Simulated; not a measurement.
# Be10AuCo (Co on 50 % of the Au sites, one arrangement): unfolded bands, part 3 of 3

How much of the parent's band structure survives the second element in Be10AuCo (Co on 50 % of the Au sites, one arrangement)? Spin–orbit coupling is left out of the bands unless a step names it.

DFT, PBE, plane-wave PAW, default files, scalar-relativistic (the session's first sound run).

So far: Starting point; Relaxation; Effective bands.

The structure was built from a prototype and need not be the compound's stable phase.

**3. Effective bands (continued)**

Electrostatic potential energy in the ac plane at fractional y = 0.000, with atoms of Co and Au within 0.2 Å of it. With pseudopotentials it is smooth inside the atoms' cores, unlike the true potential.

Ten even steps from '0' (-42 eV) to '9' (12 eV), each cell a mean:
```
01699999999999840
35899988998899974
89999989998899998
99999999999999999
99999999999999999
98889997668999888
98889973114899888
99999840001699999
99999840001699999
98899961003799889
98889986447999888
98899999889999889
99999999999999999
99999999999999999
57999988998899986
02799989998899951
00599999999999830
```
Columns run along a (6.0 Å; values clipped at the 3rd and 97th percentile), rows up along c (6.0 Å). Atoms in or near the plane, at fractional coordinates: Co at (0.00, 0.00), Au at (0.50, 0.50).

The spectra weight each projected shell by its atomic cross section (Dirac–Hartree–Slater) and angular factor, for linear light with the analyser at 30° from the polarisation. Broadening, on top of any smearing of the DOS itself: a Gaussian of 0.15 eV and a Lorentzian of 0.2 eV plus 0.03 times the binding energy (full widths), Fermi edge at 20 K. Curves are cut 10 eV under the photon energy, above any shell that the free atom's threshold puts out of reach, or at the lower edge of the window: 11.2 eV at 21.2 eV, 12.6 eV at 40.8 eV, 12.6 eV at 60 eV, 12.6 eV at 1486.7 eV and 12.6 eV at 5950 eV. A star in tables and legends marks shells that hold the states left over by the projection (18.7 % of the filled ones), a stand-in for orbitals that the files don't project on. Dipole terms alone, which is rough above 3 keV; no background, satellites or final-state effects.

Share of each shell in the spectrum's area (%), by photon energy:

| shell | 21.2 eV | 40.8 eV | 60 eV | 1486.7 eV | 5950 eV |
| --- | --- | --- | --- | --- | --- |
| Au 6s | 0.3 | 0.0 | 0.0 | 1.6 | 4.4 |
| Au 5d | 47.7 | 68.9 | 53.5 | 81.2 | 90.2 |
| Be 2s | 32.7 | 12.1 | 11.0 | 2.3 | 0.9 |
| Co 4s | 0.2 | 0.2 | 0.3 | 1.8 | 2.6 |
| Co 3d | 8.9 | 17.2 | 34.3 | 12.7 | 1.3 |
| Be 2p* | 9.6 | 1.5 | 0.8 | 0.0 | 0.0 |

States with weight above 0.08 nearest the zero at Γ of the zone, within the window kept, -8.8 to 2.9 eV (levels that the program groups as degenerate share a row):

| E (eV) | weight, total | spin |
| --- | --- | --- |
| -2.00 | 0.46 | down |
| -2.00 | 0.46 | up |
| -1.26 | 0.28 | down |
| -1.26 | 0.28 | up |
| -0.61 | 0.63 | down |
| -0.61 | 0.63 | up |
| -0.17 | 1.80 | down |
| -0.17 | 1.80 | up |
| 0.17 | 0.46 | down |
| 0.17 | 0.46 | up |

States with weight above 0.08 nearest the zero at X of the zone, within the window kept, -8.8 to 2.9 eV (levels that the program groups as degenerate share a row):

| E (eV) | weight, total | spin |
| --- | --- | --- |
| -2.00 | 0.54 | down |
| -2.00 | 0.54 | up |
| -1.26 | 0.72 | down |
| -1.26 | 0.72 | up |
| -0.61 | 0.37 | down |
| -0.61 | 0.37 | up |
| -0.17 | 0.20 | down |
| -0.17 | 0.20 | up |
| 0.17 | 0.54 | down |
| 0.17 | 0.54 | up |

The largest force component on a free atom is 0.023 eV/Å, so the atoms are at rest for these settings too. The starting moments died away, so the state found is non-magnetic. At the Fermi level the DOS is 1.82 states/eV a cell.

**4. With LDA**

This step: DFT, LDA, plane-wave PAW, default files, scalar-relativistic.

The run is repeated with LDA on the same cell, to see how much the levels hang on the functional.

input.yaml

```yaml
crystal:
  lattice:
    - [5.9735691475, 0.0, 0.0]
    - [0.0, 5.9735691475, 0.0]
    - [0.0, 0.0, 5.9735691475]
  atoms:
    - { symbol: Co, position: [0.0, 0.0, 0.0], spin: 2.0 }
    - { symbol: Co, position: [0.5, 0.5, 0.0], spin: 2.0 }
    - { symbol: Au, position: [0.5, 0.0, 0.5] }
    - { symbol: Au, position: [0.0, 0.5, 0.5] }
    - { symbol: Be, position: [0.75, 0.75, 0.7732788293] }
    - { symbol: Be, position: [0.25, 0.25, 0.7732788293] }
    - { symbol: Be, position: [0.25, 0.75, 0.2267211707] }
    - { symbol: Be, position: [0.75, 0.25, 0.2267211707] }
    - { symbol: Be, position: [0.379612563, 0.620387437, 0.6362509773] }
    - { symbol: Be, position: [0.879612563, 0.120387437, 0.6362509773] }
    - { symbol: Be, position: [0.8710487312, 0.6289512688, 0.1152718391] }
    - { symbol: Be, position: [0.3710487312, 0.1289512688, 0.1152718391] }
    - { symbol: Be, position: [0.379612563, 0.379612563, 0.3637490227] }
    - { symbol: Be, position: [0.879612563, 0.879612563, 0.3637490227] }
    - { symbol: Be, position: [0.8710487312, 0.3710487312, 0.8847281609] }
    - { symbol: Be, position: [0.3710487312, 0.8710487312, 0.8847281609] }
    - { symbol: Be, position: [0.620387437, 0.620387437, 0.3637490227] }
    - { symbol: Be, position: [0.120387437, 0.120387437, 0.3637490227] }
    - { symbol: Be, position: [0.1289512688, 0.6289512688, 0.8847281609] }
    - { symbol: Be, position: [0.6289512688, 0.1289512688, 0.8847281609] }
    - { symbol: Be, position: [0.620387437, 0.379612563, 0.6362509773] }
    - { symbol: Be, position: [0.120387437, 0.879612563, 0.6362509773] }
    - { symbol: Be, position: [0.1289512688, 0.3710487312, 0.1152718391] }
    - { symbol: Be, position: [0.6289512688, 0.8710487312, 0.1152718391] }
magnetization:
  spin_polarized: true
kpoints:
  mp_grid: { grid: [6, 6, 6] }
scf:
  occupations: { method: fermi_dirac, width: 0.05 }
  n_extra_bands: 25
hamiltonian:
  xc: lda
  pseudopotentials: { kind: paw }
output:
  forces: true
  stress: true
  eigenstates:
    kpoints:
      - [0.0, 0.0, 0.0]
      - [0.0, 0.0, -0.1]
      - [0.0, 0.0, -0.2]
      - [0.0, 0.0, -0.3]
      - [0.0, 0.0, -0.4]
      - [0.0, 0.0, -0.5]
      # [... 33 more points ...]
      - [0.25, 0.0, 0.0]
      - [0.125, 0.0, 0.0]
    e_range: [-9.0, 4.0]
    unfold: { supercell_matrix: [[-1, 1, 1], [1, -1, 1], [1, 1, -1]] }
```

Command:

```
$ dft run input.yaml --threads 4 --pin off --max-ram 12288MiB --backend cpu --events-out ev --progress --plain --runs-dir out
```

Numbers of over 12 decimals in the logs are rounded to 6 here.

The log of the run:

```text
[...]
Crystal: 24 atoms, lattice volume = 213.158 Å³
Basis set: ecut = 420 eV, 4139 PW (Γ)
Bands: 81, of which v1, the nominal top of the filled ones, is band 56 counted from 1 (55 counted from 0)
Symmetry: 16 space group operations
[...]
k-points: 40 of 216 (time reversal used)
[...]
Starting moments: Σ|m| = 4 μB on 2 of 24 sites
[...]
SCF iter   1: F=—  HF=-37677.563316 eV  |F-HF|=—  |Δ(HF+E_count)|=         —  Δρ=2.18e-1 (↑1.54e-1 ↓2.18e-1)  dr2=6.24e2  dr2_m=1.28e1  M=0.141 μB ∫|m|=0.474 μB  β_m=0.30  ethr=3.10e-3  ⟨swp⟩=9.3  Hψ=38465  notcnv=0  defer=433
[...]
SCF iter  15: F=-37625.192391 eV  HF=-37625.192391 eV  |F-HF|=1.31e-9  |Δ(HF+E_count)|=  3.06e-10  Δρ=4.28e-7 (↑4.05e-7 ↓4.28e-7)  dr2=1.43e-9  dr2_m=2.56e-13  M=0.000 μB ∫|m|=0.000 μB  ethr=4.88e-12  ⟨swp⟩=12.7  Hψ=34058  notcnv=0
SCF 1 converged in 15 iterations: F = -37625.192391 eV  dr2 = 1.43e-9
[...]
SCF converged after 15 iterations
Magnetization: 0.0000 μB (56.0000 up, 56.0000 down)
Absolute magnetization: 0.0000 μB (∫|ρ↑−ρ↓|, with the PAW one-centre terms)
[...]
Per-site moments (μB) at R_I (Å): [(2.339085218790635e-7, 0.989634), (2.339085218790635e-7, 0.989634), (-1.0252125328264455e-8, 1.037157), (-1.0252125328264455e-8, 1.037157), (-7.267780888331793e-9, 0.942384), (-7.267780888331794e-9, 0.942384), (-7.2677808359822844e-9, 0.942384), (-7.2677808359822844e-9, 0.942384), (-4.667013301986746e-9, 0.839043), (-4.667013301986765e-9, 0.839043), (-8.11966265538156e-9, 0.843652), [...]
Free energy (F): -37625.192391 eV
[...]
Internal energy: -37625.176974 eV  (E = F + TS)
E sigma→0 (E₀):  -37625.184682 eV
Entropy (-TS):   -0.015416 eV (-0.642 meV/atom)
Fermi energy:    10.853921 eV
[...]
--- Forces (eV/Å), atoms counted from 1 ---
  atom   1  Co    -0.00000000    -0.00000000     0.00000000
  atom   2  Co    -0.00000000    -0.00000000     0.00000000
  atom   3  Au    -0.00000000    -0.00000000     0.00000000
  atom   4  Au    -0.00000000    -0.00000000     0.00000000
  atom   5  Be    -0.00000000     0.00000000     0.01291252
  atom   6  Be    -0.00000000     0.00000000     0.01291252
  atom   7  Be    -0.00000000    -0.00000000    -0.01291252
  atom   8  Be    -0.00000000    -0.00000000    -0.01291252
  atom   9  Be    -0.01900120     0.01900120     0.04513062
  atom  10  Be    -0.01900120     0.01900120     0.04513062
  atom  11  Be    -0.01156449     0.01156449     0.03722049
  atom  12  Be    -0.01156449     0.01156449     0.03722049
  atom  13  Be    -0.01900120    -0.01900120    -0.04513062
  atom  14  Be    -0.01900120    -0.01900120    -0.04513062
  atom  15  Be    -0.01156449    -0.01156449    -0.03722049
  atom  16  Be    -0.01156449    -0.01156449    -0.03722049
  atom  17  Be     0.01900120     0.01900120    -0.04513062
  atom  18  Be     0.01900120     0.01900120    -0.04513062
  atom  19  Be     0.01156449     0.01156449    -0.03722049
  atom  20  Be     0.01156449     0.01156449    -0.03722049
  atom  21  Be     0.01900120    -0.01900120     0.04513062
  atom  22  Be     0.01900120    -0.01900120     0.04513062
  atom  23  Be     0.01156449    -0.01156449     0.03722049
  atom  24  Be     0.01156449    -0.01156449     0.03722049
  max |Σ_I F_I| component: 1.04e-16 eV/Å
--- Stress (GPa, compression-positive) ---
      -11.030213       0.000000      -0.000000
        0.000000     -11.030213      -0.000000
        0.000000      -0.000000      -9.575412
  P = ⅓ Tr σ = -10.5453 GPa (-105.453 kbar)
--- Band table (eV; the first three rows and the last of 80) ---
  k-point 0 ↑: bands = [... 52 lower, 9.9435, 10.2593, 10.6899, 10.6899, 10.8692, 10.8692, 11.0270, 13.6269, ... 21 higher]
  k-point 1 ↑: bands = [... 52 lower, 9.9664, 10.2834, 10.4391, 10.4391, 10.9030, 10.9030, 11.0148, 12.8254, ... 21 higher]
  k-point 2 ↑: bands = [... 52 lower, 10.0117, 10.0146, 10.0146, 10.1714, 10.9899, 10.9899, 11.0512, 11.7143, ... 21 higher]
  k-point 39 ↓: bands = [... 52 lower, 9.5610, 9.5610, 9.5996, 9.5996, 12.5604, 12.5604, 12.6212, 12.6212, ... 21 higher]
```

It took 1.9 min on 4 threads of Arm Neoverse V2, shared host; peak memory 1.3 GiB.

This step gave:

| Item | Value |
| --- | --- |
| free energy | -37625.1924 eV |
| energy at zero smearing | -37625.1847 eV |
| smearing term TS | 0.01542 eV |
| Fermi energy | 10.85 eV |
| pressure | -10.55 GPa |

A(k,E), total, spin up over k along the path and E. Zero: Fermi level.

Values in eV⁻¹, 12 rows by 16 columns, each cell a mean:
```
2.1 0.1 0.0 0.1 0.1 0.2 1.2 1.0 1.8 2.7 2.0 1.1 1.0 0.8 0.1 0.1
0.3 0.3 0.1 0.1 0.1 0.3 0.7 0.8 0.5 0.1 0.6 1.5 1.2 0.7 0.1 0.1
0.5 0.8 0.8 0.5 0.6 0.8 0.1 0.5 0.6 0.6 0.2 0.1 0.1 0.3 0.9 0.5
2.2 1.3 0.5 0.7 0.6 0.3 0.3 0.8 1.7 2.2 1.6 0.6 0.2 0.4 1.0 0.7
0.5 1.2 1.0 0.9 1.0 1.5 2.2 1.6 0.9 0.6 1.1 2.1 2.2 1.8 1.4 1.0
1.2 1.6 1.8 1.5 1.8 1.2 0.9 1.5 1.3 1.2 1.2 1.2 1.5 1.2 1.0 1.6
1.2 1.3 2.1 1.5 1.1 1.2 1.1 0.7 1.1 1.2 1.3 1.5 1.4 0.9 0.9 1.2
0.7 1.0 1.1 1.7 1.2 0.7 0.9 1.4 0.9 0.8 0.8 0.3 0.2 0.9 0.4 1.4
0.4 0.2 0.3 0.6 0.7 0.9 1.1 0.5 0.4 0.5 0.6 0.8 0.7 0.9 1.4 0.7
1.8 1.7 1.5 1.5 1.8 1.7 1.2 1.5 1.7 1.8 1.7 1.6 1.6 1.6 1.6 1.7
0.5 0.7 0.9 1.3 1.5 2.0 1.5 0.8 0.6 0.5 0.6 0.9 0.6 1.6 2.2 1.4
0.1 0.0 0.2 0.9 0.7 0.4 0.6 0.1 0.1 0.1 0.1 0.3 1.2 0.7 0.2 0.8
```
Columns: k along the path (Å⁻¹) from 0 to 4.72 (not evenly spaced); rows upwards: E (eV) from -8.7 to 2.90.

Peaks of A(k,E) at the labelled points: for each region the eleven nearest the zero at most, each over 6 % of that point's highest, and the highest may be left out; weight and spread sum the levels within three half widths or 0.3 eV, so near peaks share levels. Peaks of the spectral function, the first 40 of 62 rows:

| point | weight on | E (eV) | A (1/eV) | weight near the peak | rms spread of levels (eV) |
| --- | --- | --- | --- | --- | --- |
| Γ | total | -6.16 | 4.917 | 3.711 | 0.116 |
| Γ | total | -5.76 | 3.115 | 0.829 | 0 |
| Γ | total | -4.24 | 3.946 | 1.192 | 0.059 |
| Γ | total | -3.66 | 6.921 | 2.588 | 0.059 |
| Γ | total | -2.46 | 6.021 | 1.805 | 0 |
| Γ | total | -2.02 | 3.358 | 0.923 | 0 |
| Γ | total | -1.26 | 2.081 | 0.553 | 0 |
| Γ | total | -0.6 | 4.721 | 1.257 | 0 |
| Γ | total | -0.16 | 11.98 | 3.609 | 0 |
| Γ | total | 0.16 | 3.986 | 0.91 | 0 |
| Γ | total | 2.8 | 22.27 | 7.574 | 0.03 |
| X | total | -6.16 | 3.872 | 2.289 | 0.124 |
| X | total | -5.76 | 4.145 | 1.171 | 0 |
| X | total | -4.24 | 4.208 | 4.808 | 0.117 |
| X | total | -3.94 | 13.52 | 4.825 | 0.09 |
| X | total | -2.46 | 7.303 | 2.195 | 0 |
| X | total | -2.02 | 3.931 | 1.077 | 0 |
| X | total | -1.26 | 4.817 | 1.447 | 0 |
| X | total | -0.6 | 2.641 | 0.743 | 0 |
| X | total | -0.16 | 1.731 | 0.391 | 0 |
| X | total | 0.18 | 3.647 | 1.09 | 0 |
| X | total | 2.8 | 1.287 | 0.426 | 0.027 |
| U | total | -2.92 | 2.992 | 0.785 | 0 |
| U | total | -2.4 | 4.961 | 2.191 | 0.083 |
| U | total | -2.26 | 4.895 | 2.191 | 0.083 |
| U | total | -1.92 | 4.648 | 1.231 | 0 |
| U | total | -1.54 | 2.984 | 0.686 | 0 |
| U | total | -1.2 | 4.734 | 1.325 | 0 |
| U | total | -0.88 | 2.384 | 0.579 | 0 |
| U | total | 0.12 | 0.608 | 0.104 | 0 |
| U | total | 0.68 | 5.9 | 1.828 | 0 |
| U | total | 1.28 | 0.761 | 0.174 | 0 |
| U | total | 2.72 | 0.602 | 0.144 | 0 |
| K | total | -4.84 | 1.23 | 0.257 | 0 |
| K | total | -4.34 | 4.075 | 1.643 | 0.061 |
| K | total | -3.26 | 7.769 | 2.662 | 0.033 |
| K | total | -2.42 | 3.329 | 0.904 | 0 |
| K | total | -2.06 | 3.06 | 0.752 | 0 |
| K | total | -1.66 | 4.772 | 1.799 | 0.061 |
| K | total | -1.26 | 3.683 | 2.93 | 0.243 |

Levels are drawn here with a half width of 0.1 eV, so heights of A(k,E) don't compare between steps with other widths.

**5. Results**

```
least gap of the main run, on its meshes and path                                                       : under 0.05 eV or none
weight of the stored levels near the edges (6 eV each way at most) held by levels of under half a state : 24 %, in 11.0 levels a point
strongest listed peak within 13 eV of the zero, at 1486.7 eV                                            : 6.5 eV binding, mostly Au 5d
strongest listed peak within 13 eV of the zero, at 21.2 eV                                              : 6.5 eV binding, mostly Au 5d
Au 5d centre of the filled part                                                                         : -6.05 eV (9.7 states an atom)
```

**Reading.** In Be10AuCo (Co on 50 % of the Au sites, one arrangement), 34 % of the unfolded weight of the stored levels near the edges (6 eV each way at most) lies in levels of weight 0.8 or more, which follow one band of the small cell, and 24 % in levels under 0.5 (counting the strongest levels, 40 or so a point); close or degenerate levels can share a band's weight without a visible splitting, and the cell has no clear gap on its mesh. At 21.2 eV the valence spectrum has its highest listed peaks within 10.8 eV at 1.5 eV (mixed, Co 3d leading), 2.5 eV (mixed, Be 2s leading), 3.9 eV (Be 2s) and 6.5 eV (Au 5d). At 1486.7 eV the valence spectrum has its highest listed peak within 12.2 eV at 6.5 eV (Au 5d). The shell named is the one with most of the intensity, cross sections included, not always the one with most states there. Semilocal functionals put filled localised shells such as Au 5d too near the top of the filled states. Spin–orbit coupling is left out, which matters for the heavy atoms here. Point labels of the unfolded spectra are those of the small cell's ideal zone; band tables of other cells use their own zones, and a strained cell shifts the points a little. One cell of 24 atoms and one direction of each star were sampled; over many such cells the split levels would merge into broadened bands.

[Logs are printed without paths, hosts, clocks, repeated set-up lines and the standing remarks that a program may print on its own settings, such as how far it seeks lower states.]

[Hosts, paths, dates, database ids (printed as entryN), source tags and the programs' standing remarks are cut or masked in the printed files.]

[Maps of the electrostatic potential energy from the program leave out the sawtooth potential of an applied field or a dipole correction, so their vacuum need not be flat; work functions include it.]
